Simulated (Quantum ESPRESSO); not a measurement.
# Tuning the work function of Hf(0001), part 4 of 14

Which overlayers raise and which lower the work function of Hf(0001), and does electronegativity predict it?

Quantum ESPRESSO 7.5; plane-wave DFT, PBE, GBRV ultrasoft pseudopotentials.

So far. Step 4 (Self-consistent run, clean face): Inside the slab this potential holds the local part of the pseudopotentials, which can be repulsive at the nuclei; only its value in the vacuum has a meaning of its own. Step 5 (Projected density of states, clean face): The atomic orbitals miss 0.2 % of the occupied states; for empty states the projections can miss much more.

### 6. Relaxing the ions, Si overlayer

System of this step: Hf(0001), 4 layers, one monolayer of Si on top sites. The cell holds 5 atoms: 4 Hf and 1 Si. Cell: a = 3.200 Å, b = 3.200 Å, c = 26.594 Å, α = 90.0°, β = 90.0°, γ = 60.0°. It derives from Hf. Vacuum lies along c.

Si.relax.in reads:

```
&control
  prefix = 'Si.relax'
  outdir = './out'
  pseudo_dir = './pseudo'
  nstep = 40
  forc_conv_thr = 0.001
  calculation = 'relax'
/
&system
  ibrav = 0
  nat = 5
  ntyp = 2
  ecutwfc = 40
  ecutrho = 200
  occupations = 'smearing'
  smearing = 'mv'
  degauss = 0.02
/
&electrons
  conv_thr = 1e-07
  mixing_beta = 0.4
  electron_maxstep = 120
  mixing_mode = 'local-TF'
/
&ions
/
ATOMIC_SPECIES
  Hf  178.4900  hf_pbe_v1.uspp.F.UPF
  Si  28.0850  si_pbe_v1.uspp.F.UPF
CELL_PARAMETERS angstrom
  3.20000000000000 0.00000000000000 0.00000000000000
  1.60000000000000 2.77128129211020 0.00000000000000
  0.00000000000000 0.00000000000000 26.59360000000000
ATOMIC_POSITIONS crystal
  Hf  0.666666666700 0.666666666700 0.312105168161 0 0 0
  Hf  0.000000000000 0.000000000000 0.407285963540 0 0 0
  Hf  0.666666666700 0.666666666700 0.502466758919
  Hf  0.000000000000 0.000000000000 0.597647554299
  Si  0.000000000000 0.000000000000 0.705192226701
K_POINTS automatic
  12 12 1 0 0 0
```

On the command line:

```
> OMP_NUM_THREADS=1 mpirun -n 4 pw.x -nk 4 -in Si.relax.in > Si.relax.out
```

The log of the run:

```text
[banner, memory and clock lines left out]
Program PWSCF v.7.5 starts
[...]
Message from routine setup:
[...]
number of electrons       =        52.00
     number of Kohn-Sham states=           31
     kinetic-energy cutoff     =      40.0000  Ry
     charge density cutoff     =     200.0000  Ry
[...]
number of k points=    19  Marzari-Vanderbilt smearing, width (Ry)=  0.0200
[...]
Dense  grid:    76097 G-vectors     FFT dimensions: (  27,  27, 240)
[...]
negative rho (up, down):  5.032E-01 0.000E+00
     Starting wfcs are   56 randomized atomic wfcs
[...]
negative rho (up, down):  4.919E-01 0.000E+00
[...]
estimated scf accuracy    <     299.00571274 Ry
[...]
negative rho (up, down):  6.170E-01 0.000E+00
[...]
estimated scf accuracy    <     247.21383876 Ry
[...]
negative rho (up, down):  5.698E-01 0.000E+00
[...]
estimated scf accuracy    <     160.21822366 Ry
[...]
negative rho (up, down):  1.004E+00 0.000E+00
[...]
estimated scf accuracy    <     204.71770164 Ry
[...]
negative rho (up, down):  6.839E-01 0.000E+00
[...]
estimated scf accuracy    <      70.60975973 Ry
[...]
negative rho (up, down):  5.976E-01 0.000E+00
[...]
estimated scf accuracy    <      14.67570341 Ry
[...]
negative rho (up, down):  5.980E-01 0.000E+00
[...]
estimated scf accuracy    <      20.32601901 Ry
[...]
negative rho (up, down):  5.990E-01 0.000E+00
[...]
estimated scf accuracy    <      25.58979196 Ry
[...]
negative rho (up, down):  6.021E-01 0.000E+00
[...]
estimated scf accuracy    <      29.24439950 Ry
[...]
negative rho (up, down):  6.542E-01 0.000E+00
[...]
estimated scf accuracy    <      27.45241675 Ry
[...]
negative rho (up, down):  5.767E-01 0.000E+00
[...]
estimated scf accuracy    <      22.37853419 Ry
[...]
negative rho (up, down):  4.570E-01 0.000E+00
[...]
estimated scf accuracy    <      17.60693987 Ry
[...]
negative rho (up, down):  5.012E-01 0.000E+00
[...]
estimated scf accuracy    <      16.51382882 Ry
[...]
negative rho (up, down):  5.066E-01 0.000E+00
[...]
estimated scf accuracy    <       6.16680728 Ry
[...]
negative rho (up, down):  5.156E-01 0.000E+00
[...]
estimated scf accuracy    <       4.08202161 Ry
[...]
negative rho (up, down):  4.741E-01 0.000E+00
[...]
estimated scf accuracy    <       3.50022008 Ry
[...]
negative rho (up, down):  4.505E-01 0.000E+00
[...]
estimated scf accuracy    <       5.92716440 Ry
[...]
negative rho (up, down):  4.564E-01 0.000E+00
[...]
estimated scf accuracy    <       1.46813208 Ry
[...]
negative rho (up, down):  4.455E-01 0.000E+00
[...]
estimated scf accuracy    <       0.76345507 Ry
[...]
negative rho (up, down):  4.509E-01 0.000E+00
[...]
estimated scf accuracy    <       0.64387401 Ry
[...]
negative rho (up, down):  4.471E-01 0.000E+00
[...]
estimated scf accuracy    <       0.02756057 Ry
[...]
negative rho (up, down):  4.410E-01 0.000E+00
[...]
estimated scf accuracy    <       0.02510915 Ry
[...]
negative rho (up, down):  4.509E-01 0.000E+00
[...]
estimated scf accuracy    <       0.10026025 Ry
[...]
negative rho (up, down):  4.522E-01 0.000E+00
[...]
estimated scf accuracy    <       0.02121980 Ry
[...]
negative rho (up, down):  4.582E-01 0.000E+00
[...]
estimated scf accuracy    <       0.02091805 Ry
[...]
negative rho (up, down):  4.592E-01 0.000E+00
[...]
estimated scf accuracy    <       0.01029225 Ry
[...]
negative rho (up, down):  4.587E-01 0.000E+00
[...]
estimated scf accuracy    <       0.02091462 Ry
[...]
negative rho (up, down):  4.516E-01 0.000E+00
[...]
estimated scf accuracy    <       0.00134276 Ry
[...]
negative rho (up, down):  4.467E-01 0.000E+00
[...]
estimated scf accuracy    <       0.00102466 Ry
[...]
negative rho (up, down):  4.449E-01 0.000E+00
[...]
estimated scf accuracy    <       0.00064517 Ry
[...]
negative rho (up, down):  4.441E-01 0.000E+00
[...]
estimated scf accuracy    <       0.00007479 Ry
[...]
negative rho (up, down):  4.431E-01 0.000E+00
[...]
estimated scf accuracy    <       0.00000856 Ry
[...]
negative rho (up, down):  4.431E-01 0.000E+00
[...]
estimated scf accuracy    <       0.00001039 Ry
[...]
negative rho (up, down):  4.431E-01 0.000E+00
[...]
estimated scf accuracy    <       0.00000016 Ry
[...]
negative rho (up, down):  4.431E-01 0.000E+00
[...]
the Fermi energy is     3.7396 ev
!    total energy              =    -645.25417518 Ry
     estimated scf accuracy    <       0.00000006 Ry
     smearing contrib. (-TS)   =      -0.00228953 Ry
     internal energy E=F+TS    =    -645.25188566 Ry
[...]
one-electron contribution =   -3058.77575965 Ry
     hartree contribution      =    1528.49361593 Ry
     xc contribution           =    -306.72750760 Ry
     ewald contribution        =    1191.75776567 Ry
     convergence has been achieved in  35 iterations
     negative rho (up, down):  4.431E-01 0.000E+00
[...]
Total force =     0.034798     Total SCF correction =     0.000485
[...]
negative rho (up, down):  4.423E-01 0.000E+00
[...]
negative rho (up, down):  4.423E-01 0.000E+00
[...]
estimated scf accuracy    <       0.55577339 Ry
[...]
negative rho (up, down):  4.424E-01 0.000E+00
[...]
estimated scf accuracy    <       0.07126749 Ry
[...]
negative rho (up, down):  4.426E-01 0.000E+00
[...]
estimated scf accuracy    <       0.00278073 Ry
[...]
negative rho (up, down):  4.428E-01 0.000E+00
[...]
estimated scf accuracy    <       0.00023338 Ry
[...]
negative rho (up, down):  4.428E-01 0.000E+00
[...]
estimated scf accuracy    <       0.00024127 Ry
[...]
negative rho (up, down):  4.428E-01 0.000E+00
[...]
estimated scf accuracy    <       0.00004164 Ry
[...]
negative rho (up, down):  4.427E-01 0.000E+00
[...]
estimated scf accuracy    <       0.00002592 Ry
[...]
negative rho (up, down):  4.425E-01 0.000E+00
[...]
estimated scf accuracy    <       0.00000358 Ry
[...]
negative rho (up, down):  4.425E-01 0.000E+00
[...]
estimated scf accuracy    <       0.00000591 Ry
[...]
negative rho (up, down):  4.424E-01 0.000E+00
[...]
estimated scf accuracy    <       0.00000030 Ry
[...]
negative rho (up, down):  4.423E-01 0.000E+00
[...]
estimated scf accuracy    <       0.00000015 Ry
[...]
estimated scf accuracy    <       0.01190399 Ry
[...]
negative rho (up, down):  4.338E-01 0.000E+00
[...]
estimated scf accuracy    <       0.00223941 Ry
[...]
negative rho (up, down):  4.339E-01 0.000E+00
[...]
estimated scf accuracy    <       0.00279399 Ry
[...]
negative rho (up, down):  4.338E-01 0.000E+00
[...]
estimated scf accuracy    <       0.00024327 Ry
[...]
negative rho (up, down):  4.333E-01 0.000E+00
[...]
estimated scf accuracy    <       0.00015658 Ry
[...]
negative rho (up, down):  4.331E-01 0.000E+00
[...]
estimated scf accuracy    <       0.00017486 Ry
[...]
negative rho (up, down):  4.326E-01 0.000E+00
[...]
estimated scf accuracy    <       0.00008837 Ry
[...]
negative rho (up, down):  4.324E-01 0.000E+00
[...]
estimated scf accuracy    <       0.00000281 Ry
[...]
negative rho (up, down):  4.323E-01 0.000E+00
[...]
estimated scf accuracy    <       0.00000215 Ry
[...]
negative rho (up, down):  4.321E-01 0.000E+00
[...]
estimated scf accuracy    <       0.00000120 Ry
[...]
negative rho (up, down):  4.321E-01 0.000E+00
[...]
estimated scf accuracy    <       0.00000023 Ry
[...]
negative rho (up, down):  4.321E-01 0.000E+00
[...]
estimated scf accuracy    <       0.00000003 Ry
[...]
negative rho (up, down):  4.321E-01 0.000E+00
[...]
estimated scf accuracy    <       0.00000014 Ry
[...]
negative rho (up, down):  4.321E-01 0.000E+00
[...]
estimated scf accuracy    <       0.00000009 Ry
[...]
negative rho (up, down):  4.321E-01 0.000E+00
[...]
the Fermi energy is     3.7047 ev
!    total energy              =    -645.25916029 Ry
     estimated scf accuracy    <          9.7E-10 Ry
     smearing contrib. (-TS)   =      -0.00237813 Ry
     internal energy E=F+TS    =    -645.25678216 Ry
[...]
one-electron contribution =   -3049.40407643 Ry
     hartree contribution      =    1523.76830985 Ry
     xc contribution           =    -306.74523542 Ry
     ewald contribution        =    1187.12421984 Ry
     convergence has been achieved in  17 iterations
     negative rho (up, down):  4.321E-01 0.000E+00
[...]
Total force =     0.011450     Total SCF correction =     0.000048
[...]
negative rho (up, down):  4.339E-01 0.000E+00
[...]
negative rho (up, down):  4.338E-01 0.000E+00
[...]
estimated scf accuracy    <       2.64161203 Ry
[...]
negative rho (up, down):  4.344E-01 0.000E+00
[...]
estimated scf accuracy    <       0.36054375 Ry
[...]
negative rho (up, down):  4.350E-01 0.000E+00
[...]
estimated scf accuracy    <       0.01005086 Ry
[...]
negative rho (up, down):  4.354E-01 0.000E+00
[...]
estimated scf accuracy    <       0.00186221 Ry
[...]
negative rho (up, down):  4.355E-01 0.000E+00
[...]
estimated scf accuracy    <       0.00310392 Ry
[...]
negative rho (up, down):  4.354E-01 0.000E+00
[...]
estimated scf accuracy    <       0.00025294 Ry
[...]
negative rho (up, down):  4.350E-01 0.000E+00
[...]
estimated scf accuracy    <       0.00007271 Ry
[...]
negative rho (up, down):  4.350E-01 0.000E+00
[...]
estimated scf accuracy    <       0.00007662 Ry
[...]
negative rho (up, down):  4.346E-01 0.000E+00
[...]
estimated scf accuracy    <       0.00005623 Ry
[...]
negative rho (up, down):  4.345E-01 0.000E+00
[...]
estimated scf accuracy    <       0.00000588 Ry
[...]
negative rho (up, down):  4.343E-01 0.000E+00
[...]
estimated scf accuracy    <       0.00000155 Ry
[...]
negative rho (up, down):  4.342E-01 0.000E+00
[...]
estimated scf accuracy    <       0.00000117 Ry
[...]
negative rho (up, down):  4.342E-01 0.000E+00
[...]
estimated scf accuracy    <       0.00000023 Ry
[...]
negative rho (up, down):  4.342E-01 0.000E+00
[...]
estimated scf accuracy    <       0.00000005 Ry
[...]
negative rho (up, down):  4.342E-01 0.000E+00
[...]
estimated scf accuracy    <       0.00000014 Ry
[...]
negative rho (up, down):  4.342E-01 0.000E+00
[...]
the Fermi energy is     3.6951 ev
!    total energy              =    -645.25955581 Ry
     estimated scf accuracy    <          4.5E-10 Ry
     smearing contrib. (-TS)   =      -0.00240790 Ry
     internal energy E=F+TS    =    -645.25714791 Ry
[...]
one-electron contribution =   -3047.66035015 Ry
     hartree contribution      =    1522.88743634 Ry
     xc contribution           =    -306.75514402 Ry
     ewald contribution        =    1186.27090992 Ry
     convergence has been achieved in  16 iterations
     negative rho (up, down):  4.342E-01 0.000E+00
[...]
Total force =     0.009185     Total SCF corre
[...]
estimated scf accuracy    <       0.00000237 Ry
[...]
negative rho (up, down):  4.382E-01 0.000E+00
[...]
estimated scf accuracy    <       0.00000036 Ry
[...]
negative rho (up, down):  4.382E-01 0.000E+00
[...]
estimated scf accuracy    <       0.00000019 Ry
[...]
negative rho (up, down):  4.382E-01 0.000E+00
[...]
estimated scf accuracy    <       0.00000006 Ry
[...]
negative rho (up, down):  4.382E-01 0.000E+00
[...]
estimated scf accuracy    <       0.00000002 Ry
[...]
negative rho (up, down):  4.383E-01 0.000E+00
[...]
estimated scf accuracy    <          8.5E-09 Ry
[...]
negative rho (up, down):  4.383E-01 0.000E+00
[...]
estimated scf accuracy    <          5.9E-09 Ry
[...]
negative rho (up, down):  4.383E-01 0.000E+00
[...]
the Fermi energy is     3.7018 ev
!    total energy              =    -645.25977815 Ry
     estimated scf accuracy    <          9.4E-10 Ry
     smearing contrib. (-TS)   =      -0.00227581 Ry
     internal energy E=F+TS    =    -645.25750234 Ry
[...]
one-electron contribution =   -3055.80369779 Ry
     hartree contribution      =    1526.96692183 Ry
     xc contribution           =    -306.76097896 Ry
     ewald contribution        =    1190.34025258 Ry
     convergence has been achieved in  12 iterations
     negative rho (up, down):  4.383E-01 0.000E+00
[...]
Total force =     0.002528     Total SCF correction =     0.000064
[...]
WARNING: bfgs curvature condition failed, Theta= 0.989
[...]
negative rho (up, down):  4.388E-01 0.000E+00
[...]
negative rho (up, down):  4.388E-01 0.000E+00
[...]
estimated scf accuracy    <       0.01183991 Ry
[...]
negative rho (up, down):  4.388E-01 0.000E+00
[...]
estimated scf accuracy    <       0.00179789 Ry
[...]
negative rho (up, down):  4.388E-01 0.000E+00
[...]
estimated scf accuracy    <       0.00008945 Ry
[...]
negative rho (up, down):  4.387E-01 0.000E+00
[...]
estimated scf accuracy    <       0.00000817 Ry
[...]
negative rho (up, down):  4.387E-01 0.000E+00
[...]
estimated scf accuracy    <       0.00000127 Ry
[...]
negative rho (up, down):  4.387E-01 0.000E+00
[...]
estimated scf accuracy    <       0.00000176 Ry
[...]
negative rho (up, down):  4.387E-01 0.000E+00
[...]
estimated scf accuracy    <       0.00000091 Ry
[...]
negative rho (up, down):  4.388E-01 0.000E+00
[...]
estimated scf accuracy    <       0.00000094 Ry
[...]
negative rho (up, down):  4.388E-01 0.000E+00
[...]
estimated scf accuracy    <       0.00000017 Ry
[...]
negative rho (up, down):  4.388E-01 0.000E+00
[...]
estimated scf accuracy    <       0.00000007 Ry
[...]
negative rho (up, down):  4.388E-01 0.000E+00
[...]
estimated scf accuracy    <       0.00000011 Ry
[...]
negative rho (up, down):  4.388E-01 0.000E+00
[...]
estimated scf accuracy    <          4.0E-09 Ry
[...]
negative rho (up, down):  4.388E-01 0.000E+00
[...]
estimated scf accuracy    <       0.00000002 Ry
[...]
negative rho (up, down):  4.388E-01 0.000E+00
[...]
estimated scf accuracy    <          2.5E-09 Ry
[...]
negative rho (up, down):  4.388E-01 0.000E+00
[...]
```

The job ended after 13 min (4 MPI ranks of Arm Neoverse V1, shared host; peak memory 0.89 GiB).

Relaxation path:

| step | energy less that of the first step (eV) | largest force (eV/Å) |
| --- | --- | --- |
| 1 | 0.0000 | 0.6758 |
| 2 | -0.0157 | 0.6189 |
| 3 | -0.0310 | 0.5484 |
| 4 | -0.0497 | 0.4301 |
| 5 | -0.0678 | 0.2166 |
| 6 | -0.0732 | 0.2105 |
| 7 | -0.0742 | 0.1608 |
| 8 | -0.0751 | 0.1129 |
| 9 | -0.0760 | 0.0481 |
| 10 | -0.0761 | 0.0445 |
| 11 | -0.0762 | 0.0525 |
| 12 | -0.0764 | 0.0568 |
| 13 | -0.0765 | 0.0585 |
| 14 | -0.0768 | 0.0577 |
| 15 | -0.0772 | 0.0522 |
| 16 | -0.0777 | 0.0386 |
| 17 | -0.0779 | 0.0103 |

The atoms that moved most (Å):

| atom | dx | dy | dz | length |
| --- | --- | --- | --- | --- |
| Si5 | 0.000 | 0.000 | -0.179 | 0.179 |
| Hf3 | 0.000 | 0.000 | 0.053 | 0.053 |

The relaxed structure:

```xyz
5
Lattice="3.2000 0.0000 0.0000 1.6000 2.7713 0.0000 0.0000 0.0000 26.5936" Properties=species:S:1:pos:R:3
Hf    3.2000    1.8475    8.3000
Hf    0.0000    0.0000   10.8312
Hf    3.2000    1.8475   13.4149
Hf    0.0000    0.0000   15.8927
Si    0.0000    0.0000   18.5750
```

The relaxation lowers the energy by 16 meV an atom. On the free atoms the largest force ends at 0.010 eV/Å.

Read from the output:

```
free energy  : -8779.2082 eV
Fermi energy : 3.695 eV
```

[end of part 4 of 14]

[Logs are printed without paths, hosts, clocks, repeated set-up lines and the standing remarks that a program may print on its own settings, such as how far it seeks lower states.]

[Hosts, paths, dates, database ids (printed as entryN), source tags and the programs' standing remarks are cut or masked in the printed files.]

[Maps of the electrostatic potential energy from the unnamed code leave out the sawtooth potential of an applied field or a dipole correction, so their vacuum need not be flat; planar profiles and work functions include it.]
